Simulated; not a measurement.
# SiC/TaC: a contact from a semiconductor to a metal, part 4 of 5

Wanted: barrier heights, local density of states and T(E) for SiC/TaC. The semiconductor is SiC zinc blende(111), undoped, with its far face capped by hydrogen, and the metal is TaC rock salt(111), in direct contact. After relaxation the nearest pair at the metal is Ta–Si at 3.00 Å, at a slant. The common net has a side of 3.097 Å, which strains the semiconductor by +0.0 % and the metal by -2.2 %, against typed lattice constants near PBE's. The first steps treat the bulk crystals alone.

PBE DFT, plane waves, PAW files (the session's first sound run).

So far. Step 4 (Relaxation): The largest force component on a free atom ends at 0.011 eV/Å. At one or more of this run's solves the program warned of density in the dipole ramp over its bound, where dipole, forces and levels can be off. Step 5 (T(E) from the semiconductor into the metal, atomic …): The semiconductor's channels close between -0.80 and +0.65 eV. In the worse lead the potential repeats within 13 meV, which the program lets pass.

**6. T(E) from the semiconductor into the metal, atomic planes in the barrier 10, gap between the electrodes 15.12 Å**

Level of this step: PBE DFT, plane waves, PAW files; ballistic transmission by layer matching between semi-infinite leads.

System of this step: SiC/TaC. The cell holds 38 atoms: 18 C, 12 Si, 7 Ta and 1 H. Cell: a = 3.097 Å, b = 3.097 Å, c = 61.699 Å, α = 90.0°, β = 90.0°, γ = 120.0°. Regions: left electrode, 14 atoms (7 C and 7 Si); barrier, 10 atoms (5 C and 5 Si); right electrode, 13 atoms (7 Ta and 6 C). Vacuum lies along c.

More semiconductor under the metal, by copies of a relaxed pair of planes.

The input, input.yaml:

```yaml
crystal:
  lattice:
    - [3.097, 0.0, 0.0]
    - [-1.5485, 2.6820806755, 0.0]
    - [0.0, 0.0, 61.6987357529]
  atoms:
    - { symbol: C, position: [0.66666667, 0.33333333, 0.131283079] }
    - { symbol: Si, position: [0.0, 0.0, 0.1415281728] }
    - { symbol: C, position: [0.0, 0.0, 0.1722672645] }
    - { symbol: Si, position: [0.33333333, 0.66666667, 0.1825123583] }
    - { symbol: C, position: [0.33333333, 0.66666667, 0.21325145] }
    - { symbol: Si, position: [0.66666667, 0.33333333, 0.2234965438] }
    - { symbol: C, position: [0.66666667, 0.33333333, 0.2542356355] }
    - { symbol: Si, position: [0.0, 0.0, 0.2644807293] }
    - { symbol: C, position: [0.0, 0.0, 0.295219821] }
    - { symbol: Si, position: [0.33333333, 0.66666667, 0.3054649148] }
    - { symbol: C, position: [0.33333333, 0.66666667, 0.3362040065] }
    - { symbol: Si, position: [0.66666667, 0.33333333, 0.3464491003] }
    - { symbol: C, position: [0.66666667, 0.33333333, 0.3771785546] }
    - { symbol: Si, position: [0.0, 0.0, 0.3874269295] }
    - { symbol: C, position: [0.0, 0.0, 0.4181667593] }
    - { symbol: Si, position: [0.33333333, 0.66666667, 0.4284087514] }
    - { symbol: C, position: [0.33333333, 0.66666667, 0.4591641569] }
    - { symbol: Si, position: [0.66666667, 0.33333333, 0.4693632493] }
    - { symbol: C, position: [0.66666667, 0.33333333, 0.5001776328] }
    - { symbol: Si, position: [0.0, 0.0, 0.5103767252] }
    - { symbol: C, position: [0.0, 0.0, 0.5411911087] }
    - { symbol: Si, position: [0.33333333, 0.66666667, 0.5513902011] }
    - { symbol: C, position: [0.33333333, 0.66666667, 0.5822045846] }
    - { symbol: Si, position: [0.66666667, 0.33333333, 0.593512825] }
    - { symbol: Ta, position: [0.0, 0.0, 0.6325594236] }
    - { symbol: C, position: [0.33333333, 0.66666667, 0.6521369919] }
    - { symbol: Ta, position: [0.66666667, 0.33333333, 0.6738376211] }
    - { symbol: C, position: [0.0, 0.0, 0.6951084077] }
    - { symbol: Ta, position: [0.33333333, 0.66666667, 0.7163791944] }
    - { symbol: C, position: [0.66666667, 0.33333333, 0.737649981] }
    - { symbol: Ta, position: [0.0, 0.0, 0.7589207676] }
    - { symbol: C, position: [0.33333333, 0.66666667, 0.7801915542] }
    - { symbol: Ta, position: [0.66666667, 0.33333333, 0.8014623408] }
    - { symbol: C, position: [0.0, 0.0, 0.8227331274] }
    - { symbol: Ta, position: [0.33333333, 0.66666667, 0.8440039141] }
    - { symbol: C, position: [0.66666667, 0.33333333, 0.8652747007] }
    - { symbol: Ta, position: [0.0, 0.0, 0.8865454873] }
    - { symbol: H, position: [0.66666667, 0.33333333, 0.1134545127] }
kpoints:
  mp_grid: { grid: [12, 12, 1] }
scf:
  occupations: { method: fermi_dirac, width: 0.1 }
  max_iter: 150
hamiltonian:
  xc: pbe
efield:
  axis: 3
  dipole_correction: true
output:
  transmission:
    kmesh: [18, 18]
    e_range: [-2.5, 2.5]
    de: 0.05
    leads: [[5, 7], [30, 32]]
  dos: { projected: true, e_range: [-6, 5], de: 0.05 }
  write_potential: true
  write_density: true
  volumetric_format: npy
```

Launch:

```bash
$ dft run input.yaml --threads 4 --pin off --max-ram 10240MiB --backend cpu --events-out ev --progress --plain --runs-dir out
```

Numbers of over 12 decimals in the logs are rounded to 6 here.

Output:

```text
[...]
Crystal: 38 atoms, lattice volume = 512.495 Å³
Basis set: ecut = 420 eV, 9975 PW (Γ)
Bands: 144, of which v1, the nominal top of the filled ones, is band 106 counted from 1 (105 counted from 0)
Symmetry: 6 space group operations
[...]
k-points: 19 of 144 (time reversal used)
[...]
SCF iter   1: F=—  HF=-81698.601876 eV  |F-HF|=—  |Δ(HF+E_count)|=         —  Δρ=4.54e-3  dr2=5.75e0  ethr=1.77e-3  p=-0.094 e·Å  D=-3.33e-2 V/Å  ΔV_dip=2.05 eV  dr2_dipole=1.62e0  V_vac-E_F(+/−)=5.08/3.06 eV  ⟨swp⟩=9.7  Hψ=15212  notcnv=0  defer=188
[...]
SCF iter  16: F=-81698.523906 eV  HF=-81698.523906 eV  |F-HF|=4.96e-8  |Δ(HF+E_count)|=   1.18e-8  Δρ=2.31e-6  dr2=6.73e-8  ethr=4.72e-11  p=-0.066 e·Å  D=-2.32e-2 V/Å  ΔV_dip=1.43 eV  dr2_dipole=4.74e-9  V_vac-E_F(+/−)=4.79/3.40 eV  ⟨swp⟩=20.7  Hψ=11983  notcnv=0
[...]
SCF 1 converged in 16 iterations: F = -81698.523906 eV  dr2 = 6.73e-8
[...]
transmission: 186 of 1850 steps passed
transmission: 370 of 1850 steps passed
[...]
transmission: 1850 of 1850 steps passed
[...]
SCF converged after 16 iterations
Free energy (F): -81698.523906 eV
[...]
Internal energy: -81698.320344 eV  (E = F + TS)
E sigma→0 (E₀):  -81698.422125 eV
Entropy (-TS):   -0.203563 eV (-5.357 meV/atom)
Fermi energy:    9.990499 eV
Dipole field:    D = -0.023119 V/Å  (p = -0.065479 e·Å, saw-weighted, corrected)
Work function:   Φ+ = 4.7909 eV (in doubt: plateau slope 3.0e-1 eV/Å)   Φ− = 3.4056 eV
[...]
--- Band table (eV; the first three rows and the last of 19) ---
  k-point 0: bands = [... 102 lower, 9.2365, 9.3235, 9.3664, 9.6358, 9.6358, 9.9175, 10.1303, 10.1303, ... 34 higher]
  k-point 1: bands = [... 102 lower, 9.1664, 9.2157, 9.2786, 9.4593, 9.7156, 9.8685, 10.2298, 10.3648, ... 34 higher]
  k-point 2: bands = [... 102 lower, 8.9057, 8.9633, 9.3144, 9.7053, 9.7487, 10.1456, 10.1611, 10.6586, ... 34 higher]
  k-point 18: bands = [... 102 lower, 9.3427, 9.6307, 10.8214, 10.8746, 10.9156, 11.0096, 11.1990, 11.3226, ... 34 higher]
--- Transmission ---
  basis      : 73 plane waves across, 50 finite elements along
  points     : 37, standing for a mesh of 18 x 18
[...]
channels       : 0.000000e0 a spin
[...]
slowest decay  : 0.1883 /Å at (0.5000, 0.0000)
[...]
channels       : 1.203704e0 a spin
[...]
slowest decay  : 0.3050 /Å at (0.3333, 0.3333)
  junction   : crystal 0 to crystal 1, 22.01 to 46.70 Å
    transmission   : 0.000000e0 a spin
[...]
```

Elapsed: 3.2 min, on 4 threads of Arm Neoverse V1, shared host; peak memory 2.7 GiB.

Numbers from this step:

```
free energy                      : -81698.5239 eV
Fermi energy                     : 9.990 eV
potential step in the lower lead : 3.8 meV
potential step in the upper lead : 13.2 meV
```

One spin. Transmission, zone mean against energy, zero at the Fermi level:

| energy (eV) | transmission, zone mean |
| --- | --- |
| -2.400 | 0.0416 |
| -2.200 | 0.0326 |
| -2.000 | 0.0505 |
| -1.800 | 0.0976 |
| -1.600 | 0.148 |
| -1.500 | 0.194 |
| -1.400 | 0.188 |
| -1.200 | 0.134 |
| -1.000 | 0.0293 |
| -0.800 | 0 |
| -0.600 | 0 |
| -0.400 | 0 |
| -0.200 | 0 |
| 0.000 | 0 |
| 0.200 | 0 |
| 0.400 | 0 |
| 0.600 | 3.0e-4 |
| 0.800 | 0.00192 |
| 1.000 | 0.00273 |
| 1.200 | 0.00563 |
| 1.400 | 0.00594 |
| 1.600 | 0.0162 |
| 1.800 | 0.0282 |
| 2.000 | 0.0654 |
| 2.200 | 0.0765 |
| 2.400 | 0.129 |

One spin. The open channels, zone mean by energy, zero at the Fermi level:

| energy (eV) | lower lead | upper lead |
| --- | --- | --- |
| -2.400 | 1.56 | 0.407 |
| -2.200 | 1.41 | 0.333 |
| -2.000 | 1.30 | 0.333 |
| -1.800 | 0.972 | 0.361 |
| -1.600 | 0.75 | 0.590 |
| -1.400 | 0.509 | 0.664 |
| -1.200 | 0.361 | 0.830 |
| -1.000 | 0.157 | 0.861 |
| -0.800 | 0 | 0.972 |
| -0.600 | 0 | 1.02 |
| -0.400 | 0 | 1.07 |
| -0.200 | 0 | 1.13 |
| 0.000 | 0 | 1.20 |
| 0.200 | 0 | 1.33 |
| 0.400 | 0 | 1.37 |
| 0.600 | 0.00926 | 1.46 |
| 0.800 | 0.0648 | 1.49 |
| 1.000 | 0.0648 | 1.65 |
| 1.200 | 0.139 | 1.78 |
| 1.400 | 0.176 | 1.80 |
| 1.600 | 0.213 | 1.64 |
| 1.800 | 0.306 | 1.88 |
| 2.000 | 0.343 | 2.10 |
| 2.200 | 0.435 | 2.14 |
| 2.400 | 0.528 | 2.27 |

Projected DOS an atom over height of the atomic layer and energy from the Fermi level. Layers: H C Si C Si C Si C Si C Si C Si C Si C Si C Si C Si C Si C Si Ta C Ta C Ta C Ta C Ta C Ta C Ta; projections on atoms miss part of the total, and the computed bands can run out at the top of the range; a column is the mean of 3 neighbouring layers, the last of those left over.

Values in states/eV, 22 rows by 13 columns, each cell a mean:
```
0.28 0.29 0.36 0.32 0.38 0.31 0.34 0.27 0.60 0.41 0.28 0.37 0.41
0.26 0.30 0.34 0.29 0.34 0.30 0.35 0.24 0.44 0.73 0.53 0.70 0.32
0.18 0.21 0.29 0.24 0.28 0.24 0.27 0.21 0.49 1.03 0.75 1.17 0.93
0.16 0.14 0.14 0.13 0.15 0.13 0.16 0.16 0.46 1.07 0.64 0.98 0.63
0.09 0.14 0.17 0.14 0.16 0.14 0.15 0.12 0.50 0.97 0.57 1.05 0.70
0.04 0.09 0.09 0.08 0.09 0.08 0.10 0.09 0.44 0.85 0.54 0.81 1.15
0.02 0.07 0.07 0.07 0.08 0.06 0.08 0.06 0.43 0.67 0.38 0.65 0.76
0.01 0.03 0.05 0.04 0.04 0.04 0.03 0.03 0.28 0.44 0.37 0.48 0.47
0.00 0.00 0.01 0.01 0.01 0.01 0.01 0.03 0.31 0.42 0.33 0.41 0.45
0.00 0.00 0.00 0.00 0.00 0.00 0.01 0.13 0.55 0.34 0.27 0.32 0.45
0.00 0.00 0.00 0.00 0.00 0.00 0.01 0.09 0.41 0.33 0.24 0.30 0.95
0.05 0.04 0.02 0.04 0.02 0.04 0.03 0.09 0.22 0.21 0.23 0.23 0.76
0.16 0.22 0.17 0.29 0.17 0.27 0.17 0.31 0.36 0.26 0.17 0.23 0.54
0.23 0.45 0.31 0.45 0.30 0.47 0.30 0.47 0.33 0.21 0.23 0.29 0.46
0.33 0.65 0.44 0.61 0.43 0.63 0.41 0.54 0.40 0.21 0.21 0.16 0.13
0.33 0.63 0.43 0.62 0.45 0.59 0.47 0.51 0.34 0.17 0.13 0.15 0.16
0.34 0.62 0.48 0.60 0.46 0.60 0.47 0.53 0.28 0.24 0.25 0.25 0.30
0.31 0.64 0.50 0.60 0.50 0.61 0.50 0.58 0.42 0.40 0.44 0.46 0.72
0.32 0.53 0.40 0.49 0.39 0.48 0.39 0.51 0.73 0.78 0.70 0.76 0.94
0.31 0.39 0.33 0.41 0.35 0.42 0.33 0.43 0.89 1.51 1.45 1.45 0.88
0.39 0.33 0.34 0.39 0.34 0.39 0.33 0.43 0.58 0.91 1.10 0.92 0.55
0.37 0.35 0.34 0.39 0.32 0.39 0.34 0.35 0.38 0.40 0.36 0.39 0.41
```
Columns: height of the atomic layer (Å) from 7.94 to 54.0 (not evenly spaced); rows upwards: energy from the Fermi level (eV) from -6 to 5.

The semiconductor's channels close between -0.85 and +0.60 eV. In the worse lead the potential repeats within 13 meV, which the program lets pass. At one or more of this run's solves the program warned of density in the dipole ramp over its bound, where dipole, forces and levels can be off.

(Continued in part 5 of 5.)

[Logs are printed without paths, hosts, clocks, repeated set-up lines and the standing remarks that a program may print on its own settings, such as how far it seeks lower states.]

[Hosts, paths, dates, database ids (printed as entryN), source tags and the programs' standing remarks are cut or masked in the printed files.]
